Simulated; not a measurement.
# Calculated records

### The Sc2NF2 MXene bilayer (AA) between two gates

The cell holds 10 atoms: 4 F, 4 Sc and 2 N. Cell: a = 3.177 Å, b = 3.177 Å, c = 53.739 Å, α = 90.0°, β = 90.0°, γ = 120.0°. Regions: layer 1: Sc2NF2 MXene, 5 atoms (2 F, 2 Sc and 1 N); layer 2: Sc2NF2 MXene, 5 atoms (2 F, 2 Sc and 1 N). Vacuum lies along c.

| Item | Value |
| --- | --- |
| method | plane-wave DFT, PBE-D3(BJ), built-in PAW (and 1 further level or step) |
| program | unnamed code |
| settings of one run | cutoff 420 eV, 30×30×1 k-mesh, Fermi-Dirac occupations, smearing width 0.02585 eV, 2 layers, stack Sc2NF2 MXene bilayer (AA), gates two, opposite, displacement field 0, PAW set soft 2, distance from the layer to a gate 6 Å |
| cost | 8 runs, 29 min in all on 4 threads of Intel Xeon Platinum 8259CL at 2.50GHz (Skylake/Cascade Lake), shared host (the runs of this entry) |
| notes | The program’s warnings: xc potential rough in thin density. The first relaxation ran with spin and lost its moment, and the later runs have none; other magnetic states were not tried. The MXene’s terminations sit over the metal atoms of its far layer; the site over carbon or nitrogen, which some compounds prefer, was not run. |
| gap with uncharged gates | none |
| electrostatic distance between the gates | 11.9 Å |
| geometric distance between the gates | 23.8 Å |
| gap at 4.34 V/nm | none |

The stack has no gap, with or without a field of 4.3 V/nm. The layers screen the field: the voltage is that of a vacuum gap 12.0 Å narrower than the real distance.

[Hosts, paths, dates, database ids (printed as entryN), source tags and the programs' standing remarks are cut or masked in the printed files.]

[Maps of the electrostatic potential energy from the program leave out the sawtooth potential of an applied field or a dipole correction, so their vacuum need not be flat; planar profiles and work functions include it.]
